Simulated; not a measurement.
Computed results, one entry a study.

4-layer In2S2 (AB) in a perpendicular field. The cell holds 16 atoms: 8 S and 8 In. Its edges and angles: a = 3.880 Å, b = 3.880 Å, c = 47.303 Å, α = 90.0°, β = 90.0°, γ = 120.0°. Regions: layer 1: In2S2, 4 atoms (2 S and 2 In); layer 2: In2S2, 4 atoms (2 S and 2 In); layer 3: In2S2, 4 atoms (2 S and 2 In); layer 4: In2S2, 4 atoms (2 S and 2 In). Vacuum lies along c. The calculation used plane-wave DFT, PBE-D3(BJ), built-in PAW (set soft_1); PAW set soft_1 (and 1 further level or step), with cutoff 420 eV, 12×12×1 k-mesh, Fermi-Dirac occupations, smearing width 0.02585 eV, 4 layers, stack 4-layer In2S2 (AB), PAW set soft 1 in one of its runs. The gap without field is 1.02 eV and the ionisation energy, upper face is 5.89 eV. The electron affinity, upper face is 4.87 eV. The equivalent conductor thickness, atoms held is 27.5 Å. It took 6 runs, 12 min in all on 4 threads of AMD EPYC 9R14 (Zen 4), shared host (the runs of this entry). The induced dipole equals that of a perfect conductor 27.50 Å thick, while the outer atoms lie 29.30 Å apart; an out-of-plane ε follows only once a thickness t is chosen, by 1 − 1/ε = 27.50 Å / t. The gap goes from 1.02 eV to 0.56 eV at 0.3 V/Å. The program's warnings: xc potential rough in thin density. Semilocal functionals give gaps that are too small, and excitons are not included. Spin-orbit coupling is left out, which matters for the bands of elements this heavy.

[Hosts, paths, dates, database ids (printed as entryN), source tags and the programs' standing remarks are cut or masked in the printed files.]

[Maps of the electrostatic potential energy from the program leave out the sawtooth potential of an applied field or a dipole correction, so their vacuum need not be flat; planar profiles and work functions include it.]
